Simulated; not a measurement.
# linear Be chain: one chain at several levels of theory, part 2 of 4

How many channels does the linear Be chain carry, and how sure is the answer?

DFT PBE, plane waves, PAW; relaxation of a chain's period (the session's first sound run).

So far. Step 2 (The relaxed wire, level PBE, cutoff 420 eV): The cell's length comes to 2.156 Å with no moment. That is +21 % against the start, more than a small adjustment.

## 3. The perfect wire, level PBE, k-mesh 1×1×38

This step: DFT PBE, plane waves, PAW; channels and complex bands of a perfect chain.

At the relaxed period the Bloch states of the perfect chain are found at each energy: those that move forward count the open channels, and those that decay describe how a disturbance dies away inside the wire itself. An energy step of 0.035 eV is under the 0.039 eV that the program asks for its thermal average at 300 K.

File input.yaml:

```yaml
crystal:
  lattice:
    - [7.5, 0.0, 0.0]
    - [0.0, 7.5, 0.0]
    - [0.0, 0.0, 2.1555388428]
  atoms:
    - { symbol: Be, position: [0.5, 0.5, 0.0] }
kpoints:
  mp_grid: { grid: [1, 1, 38] }
  band_path: { path: ["Γ", Z], npoints: 60 }
scf:
  occupations: { method: fermi_dirac, width: 0.05 }
hamiltonian:
  xc: pbe
output:
  transmission:
    e_range: [-2, 2]
    de: 0.035
    kmesh: [1, 1]
    reduced_basis: true
    leads: [[0, 0]]
  dos: { projected: true, e_range: [-6, 4] }
  write_potential: true
  write_density: true
  volumetric_format: npy
  elf: true
```

Command:

```bash
$ dft run input.yaml --threads 4 --pin off --max-ram 8192MiB --backend cpu --events-out ev --progress --plain --runs-dir out
```

Numbers of over 12 decimals in the logs are rounded to 6 here.

What it wrote:

```text
[...]
Crystal: 1 atoms, lattice volume = 121.249 Å³
Basis set: ecut = 420 eV, 2351 PW (Γ)
Bands: 5, of which v1, the nominal top of the filled ones, is band 1 counted from 1 (0 counted from 0)
Symmetry: 16 space group operations
[...]
k-points: 20 of 38
[...]
SCF iter   1: F=—  HF=-90.395913 eV  |F-HF|=—  |Δ(HF+E_count)|=         —  Δρ=4.44e-3  dr2=4.25e-2  ethr=1.77e-3  ⟨swp⟩=5.2  Hψ=1087  notcnv=0
[...]
SCF iter   6: F=-90.385003 eV  HF=-90.385003 eV  |F-HF|=8.23e-10  |Δ(HF+E_count)|=   6.18e-8  Δρ=9.66e-7  dr2=1.73e-9  ethr=5.00e-9  ⟨swp⟩=3.4  Hψ=470  notcnv=0
SCF 1 converged in 6 iterations: F = -90.385003 eV  dr2 = 1.73e-9
[...]
NSCF: frozen V_eff on 61 k-points
transmission: 3 of 18 steps passed
transmission: 6 of 18 steps passed
[...]
transmission: 18 of 18 steps passed
WARN: The output density's exchange-correlation potential varies sharply where the density is thin. Do not read a vacuum level from v_tot or v_xc, or from such a field of the output density. On a cell that repeats whose density bears no net charge and no dipole along the vacuum's axis use v_es (v_loc + v_h of the components); under efield.dipole_correction with no amplitude use v_es + v_field, which holds any externa [...]
Second SCF, for the conductance: iteration 1, dr2 1.645e-5 eV
Second SCF, for the conductance: iteration 2, dr2 1.527e-6 eV
Second SCF, for the conductance: iteration 3, dr2 1.948e-8 eV
transmission: 3 of 18 steps passed
transmission: 6 of 18 steps passed
[...]
transmission: 18 of 18 steps passed
SCF converged after 6 iterations
Free energy (F): -90.385003 eV
[...]
Internal energy: -90.383403 eV  (E = F + TS)
E sigma→0 (E₀):  -90.384203 eV
Entropy (-TS):   -0.001600 eV (-1.600 meV/atom)
Fermi energy:    -2.366665 eV
[...]
--- Band table (eV; the first three rows and the last of 20) ---
[...]
--- Transmission ---
  basis      : 497 plane waves across, 3 finite elements along
  points     : 1, standing for a mesh of 1 x 1
  filling    : by a second SCF (3 iterations) under fermi_dirac of width 0.025852 eV on a mesh of 1 x 1 x 49, whose Fermi level is -2.344933 eV
  energies   : 115 from -2.000000 to 1.990000 eV about the Fermi level, 0.035000 eV apart; the leads are filled to 0.000000 eV, and channels, transmission and decay are at -0.005000 eV
  crystal 0  : Be1, at the sites [0, 0], period 2.1555 Å: whole cells are its period
    offset         : up to 0.0000 Å between an atom of the period and one for which it stands
    filled         : 0.1 meV over the level at which it is neutral
    channels       : 0.000000e0 a spin
    conductance    : 1.9499e11 S/m² at 300 K; may be off by some 0.4 % by where its bands' edges are placed, 0.1 % from the distance to neutral
    slowest decay  : 0.1316 /Å at (0.0000, 0.0000)
```

Run time: 17 s. Hardware: 4 threads of Intel Xeon 6975P-C (Granite Rapids), shared host; peak memory 0.43 GiB; 34 s of CPU time.

Numbers from this step:

- channels at the energy nearest the Fermi level, one spin: 0
- conductance of the lead as this run defines it: 0.001416 G₀
- slowest decay in the lead at the energy nearest the Fermi level: 0.1316 Å⁻¹
- band gap: 0.3979 eV

Table of open channels of the lead, one spin by energy, zero at the Fermi level:

```tsv
energy (eV)	open channels of the lead, one spin
-2.00	1
-1.90	1
-1.79	1
-1.69	1
-1.58	1
-1.48	1
-1.37	1
-1.23	1
-1.12	1
-1.02	1
-0.92	1
-0.81	1
-0.70	1
-0.60	1
-0.49	1
-0.39	1
-0.28	1
-0.18	0
-0.07	0
-0.01	0
0.07	0
0.17	0
0.28	2
0.38	2
0.48	2
0.59	2
0.69	2
0.80	2
0.91	2
1.01	2
1.11	2
1.22	2
1.36	2
1.47	2
1.57	2
1.68	2
1.78	2
1.89	2
1.99	2
```

The slowest values at each energy, most degenerate partners merged, listed up to 1.5 1/Å. The Im kz of the slowest decaying states by energy, zero at the Fermi level:

```tsv
energy (eV)	decay 1 (Å⁻¹)	decay 2 (Å⁻¹)	decay 3 (Å⁻¹)	decay 4 (Å⁻¹)
-2.000	0.772	1.12	1.25	1.41
-1.790	0.734	1.10	1.23	1.40
-1.615	0.702	1.08	1.21	1.38
-1.405	0.660	1.05	1.18	1.36
-1.195	0.616	1.02	1.16	1.34
-0.985	0.568	0.993	1.14	1.32
-0.810	0.525	0.968	1.12	1.30
-0.600	0.468	0.938	1.09	1.28
-0.390	0.403	0.906	1.07	1.26
-0.215	0.340	0.879	1.04	1.24
-0.005	0.132	0.242	0.845	1.02
0.205	0.0441	0.188	0.810	0.989
0.415	0.226	0.774	0.961	1.17
0.590	0.250	0.742	0.937	1.15
0.800	0.273	0.701	0.907	1.12
1.010	0.290	0.658	0.876	1.10
1.185	0.302	0.620	0.849	1.08
1.395	0.312	0.571	0.816	1.05
1.605	0.320	0.517	0.782	1.03
1.815	0.324	0.457	0.746	0.998
```

Electronic bands along the path, in eV, zero at the Fermi level; v1 is the highest filled band, c1 the lowest empty one:

```tsv
point	v1	c1	c2	c3	c4
Γ	-3.99	0.23	0.23	2.58	3.95
halfway	-2.61	2.17	2.17	4.42	5.98
Z	-0.17	4.74	6.70	6.70	9.65
```

The electronic bands as a text plot (rows in eV, shown from -4.0 to 4.0 only):

```
    3.8 |                     +++             ++
    3.5 |                 ++++              ++
    3.1 |             ++++                ++
    2.8 |    +++++++++                  ++
    2.5 |++++                        +++
    2.1 |                           +
    1.8 |                        +++
    1.5 |                     +++
    1.1 |                 ++++
    0.8 |             ++++
    0.5 |      +++++++
    0.1 |++++++
   -0.2 |                                                   *****
   -0.5 |                                              *****
   -0.8 |                                           ***
   -1.2 |                                         **
   -1.5 |                                     ****
   -1.8 |                                  ***
   -2.2 |                               ***
   -2.5 |                            ***
   -2.8 |                        ****
   -3.2 |                   *****
   -3.5 |              *****
   -3.8 |**************
         Γ                                                      Z
```

Valence density in the ca plane at fractional y = 0.500, with atoms of Be within 0.2 Å of it. It is the smooth field of the valence electrons, not physical close to the nuclei.

Ten even steps from '0' (0.00 e/Å³) to '9' (0.43 e/Å³), each cell a mean:
```
00000000000
00000000000
00000000000
00000000000
00000000000
00000000000
00000000000
01111111111
11222222221
22345555432
12578888752
12699999962
12688998862
22456666542
22233333322
11111111111
00000000000
00000000000
00000000000
00000000000
00000000000
00000000000
00000000000
00000000000
```
Columns run along c (2.2 Å), rows up along a (7.5 Å). Atoms in or near the plane, at fractional coordinates: Be at (0.00, 0.50).

Electrostatic potential energy in the ca plane at fractional y = 0.500, with atoms of Be within 0.2 Å of it. With pseudopotentials it is smooth inside the atoms' cores, unlike the true potential.

Values in eV, 24 rows by 11 columns, each cell a mean:
```
  1   1   1   1   1   1   1   1   1   1   1
  1   1   1   1   1   1   1   1   1   1   1
  1   1   1   1   1   1   1   1   1   1   1
  1   1   1   1   1   1   1   1   1   1   1
  1   1   1   1   1   1   1   1   1   1   1
  0   0   1   1   1   1   1   1   1   1   0
  0   0   0   0   0   1   1   0   0   0   0
 -2  -2  -1  -1   0   0   0   0  -1  -1  -2
 -6  -5  -4  -2  -1   0   0  -1  -2  -4  -5
-19 -16 -11  -6  -3  -1  -1  -3  -6 -11 -16
-37 -36 -28 -15  -6  -3  -3  -6 -15 -28 -36
-38 -38 -38 -22  -8  -4  -4  -8 -22 -38 -38
-38 -38 -33 -18  -7  -3  -3  -7 -18 -33 -38
-27 -25 -17  -9  -4  -2  -2  -4  -9 -17 -25
 -9  -8  -6  -4  -2  -1  -1  -2  -4  -6  -8
 -3  -3  -2  -1   0   0   0   0  -1  -2  -3
 -1  -1   0   0   0   1   1   0   0   0  -1
  0   0   0   1   1   1   1   1   1   0   0
  1   1   1   1   1   1   1   1   1   1   1
  1   1   1   1   1   1   1   1   1   1   1
  1   1   1   1   1   1   1   1   1   1   1
  1   1   1   1   1   1   1   1   1   1   1
  1   1   1   1   1   1   1   1   1   1   1
  1   1   1   1   1   1   1   1   1   1   1
```
Columns run along c (2.2 Å; values clipped at the 3rd and 97th percentile), rows up along a (7.5 Å). Atoms in or near the plane, at fractional coordinates: Be at (0.00, 0.50).

ELF in the ca plane at fractional y = 0.500, with atoms of Be within 0.2 Å of it. It is the smooth field of the valence electrons, not physical close to the nuclei.

Ten even steps from '0' (0.00 × 1e-1) to '9' (10.00 × 1e-1), each cell a mean:
```
00000000000
00000000000
00000000000
00000000000
00001111000
00123443210
11246776421
22478998742
12689999862
02799999972
01899999981
04999999994
02999999992
01799999971
12699999962
22579999752
12357887532
01134554311
00012222100
00000000000
00000000000
00000000000
00000000000
00000000000
```
Columns run along c (2.2 Å), rows up along a (7.5 Å). Atoms in or near the plane, at fractional coordinates: Be at (0.00, 0.50).

By hand: the program gives 1.9499 × 10^11 S/m² over the cell's cross-section of 56.25 Å² = 5.625 × 10^-19 m², so one cell conducts 1.097 × 10^-7 S. Divided by G0 = 2e²/h = 7.748 × 10^-5 S this is 0.00142 G0, a resistance of 9117 kΩ.

At the computed energy nearest the Fermi level there are 0 channels a spin, and the thermal average gives 0.00142 G₀; the gap is 0.40 eV.

## 4. Relaxing the period

This step: DFT PBEsol, plane waves, PAW; relaxation of a chain's period.

The relaxation is repeated under another functional. PBEsol weakens PBE's gradient terms and usually lands between LDA and PBE.

File input.yaml:

```yaml
crystal:
  lattice:
    - [7.5, 0.0, 0.0]
    - [0.0, 7.5, 0.0]
    - [0.0, 0.0, 1.7856]
  atoms:
    - { symbol: Be, position: [0.5, 0.5, 0.0], spin: 0.5 }
magnetization:
  spin_polarized: true
kpoints:
  mp_grid: { grid: [1, 1, 45] }
scf:
  occupations: { method: fermi_dirac, width: 0.05 }
hamiltonian:
  xc: pbesol
relax:
  cell: { fix: [a, b, alpha, beta, gamma] }
  max_steps: 60
```

What it wrote:

```text
[...]
Crystal: 1 atoms, lattice volume = 100.440 Å³
Basis set: ecut = 420 eV, 1925 PW (Γ), exchange–correlation on 108×108×24 points (8 copies of the dense FFT grid, shifted against one another)
Bands: 6, of which v1, the nominal top of the filled ones, is band 1 counted from 1 (0 counted from 0)
Symmetry: 16 space group operations
[...]
-0.087937       0.000000       0.000000
        0.000000      -0.087937       0.000000
        0.000000       0.000000       0.006503
  P = ⅓ Tr σ = -0.0565 GPa (-0.565 kbar)
--- Relaxed structure (7 steps of the walk, 7 accepted, 2 SCFs on fresh bases) ---
[...]
cell:  # Å, volume = 121.5069 Å³
    - [7.5, 0.0, 0.0]
    - [0.0, 7.5, 0.0]
    - [0.0, 0.0, 2.160123]
  atoms:
    - { symbol: Be, position: [0.5, 0.5, 0.0] }
[key lines of the parts left out:]
SCF converged after 3 iterations
Magnetization: -0.0000 μB (1.0000 up, 1.0000 down)
Free energy (F): -87.766080 eV
Fermi energy:    -2.361648 eV
```

Elapsed: 8.3 s, on 4 threads; peak memory 0.36 GiB; 15 s of CPU time.

Relaxation path:

```tsv
step	energy less that of the first step (eV)	largest force component (eV/Å)	pressure (GPa)	volume (Å³)
1	0.0000	0.0000	3.30	100.44
2	-0.2506	0.0000	2.20	105.34
3	-0.4140	0.0000	1.36	110.23
4	-0.5140	0.0000	0.67	115.25
5	-0.5527	0.0000	0.06	120.28
6	-0.5539	0.0000	-0.05	121.26
7*	-0.5560	0.0000	-0.03	121.26
8	-0.5561	0.0000	-0.06	121.51
9*	-0.5561	0.0000	-0.06	121.51
```

Relaxation steps marked * repeat the geometry before them on a plane-wave basis chosen anew for their cell, so energy and pressure can jump there.

```tsv
cell as run	before	after	change
c (Å)	1.786	2.160	+21.0 %
```

Final coordinates:

```xyz
1
Lattice="7.5000 0.0000 0.0000 0.0000 7.5000 0.0000 0.0000 0.0000 2.1601" Properties=species:S:1:pos:R:3
Be    3.7500    3.7500    0.0000
```

The cell's length comes to 2.160 Å, +0.2 % against the first run, with no moment. That is +21 % against the start, more than a small adjustment.

The cell grew by 21.0 % in its periodic edges.

## 5. The perfect wire, level PBEsol, k-mesh 1×1×38

This step: DFT PBEsol, plane waves, PAW; channels and complex bands of a perfect chain.

The channels are counted again under PBEsol, at the period that it gave.

File input.yaml:

```yaml
crystal:
  lattice:
    - [7.5, 0.0, 0.0]
    - [0.0, 7.5, 0.0]
    - [0.0, 0.0, 2.1601234988]
  atoms:
    - { symbol: Be, position: [0.5, 0.5, 0.0] }
kpoints:
  mp_grid: { grid: [1, 1, 38] }
  band_path: { path: ["Γ", Z], npoints: 60 }
scf:
  occupations: { method: fermi_dirac, width: 0.05 }
hamiltonian:
  xc: pbesol
output:
  transmission:
    e_range: [-2, 2]
    de: 0.035
    kmesh: [1, 1]
    reduced_basis: true
    leads: [[0, 0]]
  dos: { projected: true, e_range: [-6, 4] }
```

What it wrote:

```text
[...]
Crystal: 1 atoms, lattice volume = 121.507 Å³
Basis set: ecut = 420 eV, 2383 PW (Γ)
Bands: 5, of which v1, the nominal top of the filled ones, is band 1 counted from 1 (0 counted from 0)
Symmetry: 16 space group operations
[...]
k-points: 20 of 38
[...]
--- Band table (eV; the first three rows and the last of 20) ---
[...]
--- Transmission ---
  basis      : 497 plane waves across, 3 finite elements along
  points     : 1, standing for a mesh of 1 x 1
[...]
crystal 0  : Be1, at the sites [0, 0], period 2.1601 Å: whole cells are its period
[...]
filled         : 0.0 meV over the level at which it is neutral
    channels       : 0.000000e0 a spin
[...]
slowest decay  : 0.1187 /Å at (0.0000, 0.0000)
[key lines of the parts left out:]
SCF converged after 6 iterations
Free energy (F): -87.766127 eV
Fermi energy:    -2.361890 eV
```

It took 17 s on 4 threads; peak memory 0.42 GiB.

At the computed energy nearest the Fermi level there are 0 channels a spin, and the thermal average gives 0.00450 G₀; the gap is 0.34 eV.

For the conductance of the lead as this run defines it, step 3 gave 0.00142 G₀; this run, with PBEsol, gives 0.00450 G₀ (+218 %).

## 6. The relaxed wire

This step: DFT LDA, plane waves, PAW; relaxation of a chain's period.

The relaxation is repeated under another functional. LDA has no gradient terms and tends to overbind, so it marks the short end of the likely bond lengths.

File input.yaml:

```yaml
crystal:
  lattice:
    - [7.5, 0.0, 0.0]
    - [0.0, 7.5, 0.0]
    - [0.0, 0.0, 1.7856]
  atoms:
    - { symbol: Be, position: [0.5, 0.5, 0.0], spin: 0.5 }
magnetization:
  spin_polarized: true
kpoints:
  mp_grid: { grid: [1, 1, 45] }
scf:
  occupations: { method: fermi_dirac, width: 0.05 }
hamiltonian:
  xc: lda
relax:
  cell: { fix: [a, b, alpha, beta, gamma] }
  max_steps: 60
```

What it wrote:

```text
[...]
Crystal: 1 atoms, lattice volume = 100.440 Å³
Basis set: ecut = 420 eV, 1925 PW (Γ)
Bands: 6, of which v1, the nominal top of the filled ones, is band 1 counted from 1 (0 counted from 0)
Symmetry: 16 space group operations
[...]
k-points: 23 of 45
[...]
Starting moments: Σ|m| = 0.5 μB on 1 of 1 site
[...]
-0.091642       0.000000       0.000000
        0.000000      -0.091642       0.000000
        0.000000       0.000000       0.025479
  P = ⅓ Tr σ = -0.0526 GPa (-0.526 kbar)
--- Relaxed structure (5 steps of the walk, 5 accepted, 1 SCFs on fresh bases) ---
[...]
cell:  # Å, volume = 120.2769 Å³
    - [7.5, 0.0, 0.0]
    - [0.0, 7.5, 0.0]
    - [0.0, 0.0, 2.138256]
  atoms:
    - { symbol: Be, position: [0.5, 0.5, 0.0] }
[key lines of the parts left out:]
SCF converged after 5 iterations
Magnetization: 0.0000 μB (1.0000 up, 1.0000 down)
Free energy (F): -85.522100 eV
Fermi energy:    -2.520759 eV
```

Elapsed: 5.4 s, on 4 threads; peak memory 0.34 GiB.

Relaxation path:

```tsv
step	energy less that of the first step (eV)	largest force component (eV/Å)	pressure (GPa)	volume (Å³)
1	0.0000	0.0000	3.12	100.44
2	-0.2355	0.0000	2.04	105.34
3	-0.3850	0.0000	1.21	110.23
4	-0.4711	0.0000	0.53	115.25
5	-0.4973	0.0000	-0.07	120.28
6*	-0.4995	0.0000	-0.05	120.28
```

Relaxation steps marked * repeat the geometry before them on a plane-wave basis chosen anew for their cell, so energy and pressure can jump there.

```tsv
cell as run	before	after	change
c (Å)	1.786	2.138	+19.8 %
```

The relaxed structure:

```xyz
1
Lattice="7.5000 0.0000 0.0000 0.0000 7.5000 0.0000 0.0000 0.0000 2.1383" Properties=species:S:1:pos:R:3
Be    3.7500    3.7500    0.0000
```

The cell's length comes to 2.138 Å, -0.8 % against the first run, with no moment. That is +20 % against the start, more than a small adjustment.

The cell grew by 19.8 % in its periodic edges.

## 7. Bands of the perfect wire, level LDA, k-mesh 1×1×38

This step: DFT LDA, plane waves, PAW; channels and complex bands of a perfect chain.

The channels are counted again under LDA, at the period that it gave.

File input.yaml:

```yaml
crystal:
  lattice:
    - [7.5, 0.0, 0.0]
    - [0.0, 7.5, 0.0]
    - [0.0, 0.0, 2.138256]
  atoms:
    - { symbol: Be, position: [0.5, 0.5, 0.0] }
kpoints:
  mp_grid: { grid: [1, 1, 38] }
  band_path: { path: ["Γ", Z], npoints: 60 }
scf:
  occupations: { method: fermi_dirac, width: 0.05 }
hamiltonian:
  xc: lda
output:
  transmission:
    e_range: [-2, 2]
    de: 0.035
    kmesh: [1, 1]
    reduced_basis: true
    leads: [[0, 0]]
  dos: { projected: true, e_range: [-6, 4] }
```

What it wrote:

```text
[...]
Crystal: 1 atoms, lattice volume = 120.277 Å³
Basis set: ecut = 420 eV, 2351 PW (Γ)
Bands: 5, of which v1, the nominal top of the filled ones, is band 1 counted from 1 (0 counted from 0)
Symmetry: 16 space group operations
[...]
k-points: 20 of 38
[...]
--- Band table (eV; the first three rows and the last of 20) ---
[...]
--- Transmission ---
  basis      : 497 plane waves across, 3 finite elements along
  points     : 1, standing for a mesh of 1 x 1
[...]
crystal 0  : Be1, at the sites [0, 0], period 2.1383 Å: whole cells are its period
[...]
filled         : 0.0 meV over the level at which it is neutral
    channels       : 0.000000e0 a spin
[...]
slowest decay  : 0.1103 /Å at (0.0000, 0.0000)
[key lines of the parts left out:]
SCF converged after 6 iterations
Free energy (F): -85.522100 eV
Fermi energy:    -2.520902 eV
```

Wall time 14 s (4 threads); peak memory 0.4 GiB.

At the computed energy nearest the Fermi level there are 0 channels a spin, and the thermal average gives 0.0141 G₀; the gap is 0.29 eV.

Between step 3 and this run (LDA and another cell) the value for the conductance of the lead as this run defines it moves from 0.00142 G₀ to 0.0141 G₀ (+895 %).

(Continued in part 3 of 4.)

[Logs are printed without paths, hosts, clocks, repeated set-up lines and the standing remarks that a program may print on its own settings, such as how far it seeks lower states.]

[Hosts, paths, dates, database ids (printed as entryN), source tags and the programs' standing remarks are cut or masked in the printed files.]
